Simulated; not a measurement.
Records of electronic-structure calculations.

## MnCuPd, from a guessed structure to a relaxed one

Symmetry: P3m1, No. 156, trigonal system. The conventional cell has a = 2.695 Å, b = 2.695 Å, c = 6.291 Å, α = 90.00°, β = 90.00°, γ = 120.00°. Pd has 3 Mn at 2.64 Å and 3 Cu at 2.65 Å and 6 Pd at 2.69 Å nearest. Cu has 3 Mn at 2.54 Å and 3 Pd at 2.65 Å and 6 Cu at 2.69 Å nearest. Mn has 3 Cu at 2.54 Å and 3 Pd at 2.64 Å and 6 Mn at 2.69 Å nearest. Farther neighbours are not listed.

```
Pd Cu Mn
1.0
     2.69498    0.00000    0.00000
    -1.34749    2.33392    0.00000
     0.00000    0.00000    6.29141
Pd Cu Mn
1 1 1
Cartesian
  0.0000 0.0000 2.0853
  0.0000 1.5559 6.2334
  1.3475 0.7780 4.2207
```

```
method               : DFT, PBEsol, plane-wave PAW, files of the set soft_1, scalar-relativistic, ferromagnetic start, cell and ions relaxed at zero pressure; PAW set soft_1 (and 1 further level or step)
program              : unnamed code
settings of one run  : cutoff 420 eV, 12×12×4 k-mesh, Fermi-Dirac occupations, smearing width 0.05 eV, collinear spin, PAW set soft 1, starting moments 0 0.6 4 μB
cost                 : 2 runs, 36 s in all on 4 threads of INTEL XEON PLATINUM 8581C at 2.30GHz (Emerald Rapids), shared host (the runs of this entry)
notes                : The run is spin-polarised, with a total moment of 3.68 μB a cell (absolute 3.81). Bands cross the Fermi level, so it is a metal or semimetal at this level.
space group, relaxed : P3m1
conventional cell    : a = 2.695, b = 2.695, c = 6.291 Å; α = 90.0°, β = 90.0°, γ = 120.0°
volume per atom      : 13.19 Å³ (guess 12.77)
total moment         : 3.68 μB in the cell of 3 atoms
```

MnCuPd relaxes to P3m1 with a = 2.695, b = 2.695 and c = 6.291 Å. The guessed volume was 3 % too small.

[Logs are printed without paths, hosts, clocks, repeated set-up lines and the standing remarks that a program may print on its own settings, such as how far it seeks lower states.]

[Hosts, paths, dates, database ids (printed as entryN), source tags and the programs' standing remarks are cut or masked in the printed files.]
